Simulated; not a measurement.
Entries from a set of simulations; values are calculated unless marked as measured.

```
Simulated STM of Co(0001)-(2x1)-Ag surface alloy
1.0
     5.02000    0.00000    0.00000
     1.25500    2.17372    0.00000
     0.00000    0.00000   23.71083
Co Ag
7 1
Direct
  0.33333 0.66667 0.35849
  0.83333 0.66667 0.35849
  0.00000 0.00000 0.44434
  0.50000 0.00000 0.44434
  0.34251 0.65683 0.52831
  0.83081 0.66845 0.52701
  0.99943 0.00020 0.60636
  0.49960 0.99998 0.63254
# method: plane-wave DFT, PBE-D3(BJ), built-in PAW; Tersoff-Hamann images (and 1 further level or step)
# program: unnamed code
# settings of one run: cutoff 420 eV, 18×30×1 k-mesh, Fermi-Dirac occupations, smearing width 0.05 eV, collinear spin, surface Co(0001)-(2x1)-Ag surface alloy, biases (-0.1, -0.5, -1, 0.1, 0.5, 1) V, heights (3.5) Å, PAW set soft 2, starting moments 1.7 1.7 1.7 1.7 1.7 1.7 1.7 0 μB
# cost: 4 runs, 18 min in all on 4 threads of Intel Xeon Platinum 8488C (Sapphire Rapids), shared host (the runs of this entry)
# notes: The run is spin-polarised, with a total moment of 11.79 μB a cell (absolute 13.06). The program’s warnings: moment headroom below auto, slots ram shed and xc potential rough in thin density. Windows of 0.1 eV or less hold few states of the mesh, so their images are sensitive to sampling. The in-plane cell was held at the value typed in, not relaxed. Spin-orbit coupling is left out, which matters for the bands of elements this heavy.
# work function: 4.87 eV
# filled states, sample bias -0.1 V, setpoint the mean density at 3.5 Å: corrugation 0.19 Å, highest over Ag
# filled states, sample bias -0.5 V, setpoint the mean density at 3.5 Å: corrugation 0.20 Å, highest over Ag
# filled states, sample bias -1 V, setpoint the mean density at 3.5 Å: corrugation 0.20 Å, highest over Ag
# empty states, sample bias +0.1 V, setpoint the mean density at 3.5 Å: corrugation 0.14 Å, highest over Ag
# empty states, sample bias +0.5 V, setpoint the mean density at 3.5 Å: corrugation 0.082 Å, highest over Ag
# empty states, sample bias +1 V, setpoint the mean density at 3.5 Å: corrugation 0.14 Å, highest over Ag
```

[Logs are printed without paths, hosts, clocks, repeated set-up lines and the standing remarks that a program may print on its own settings, such as how far it seeks lower states.]

[Hosts, paths, dates, database ids (printed as entryN), source tags and the programs' standing remarks are cut or masked in the printed files.]
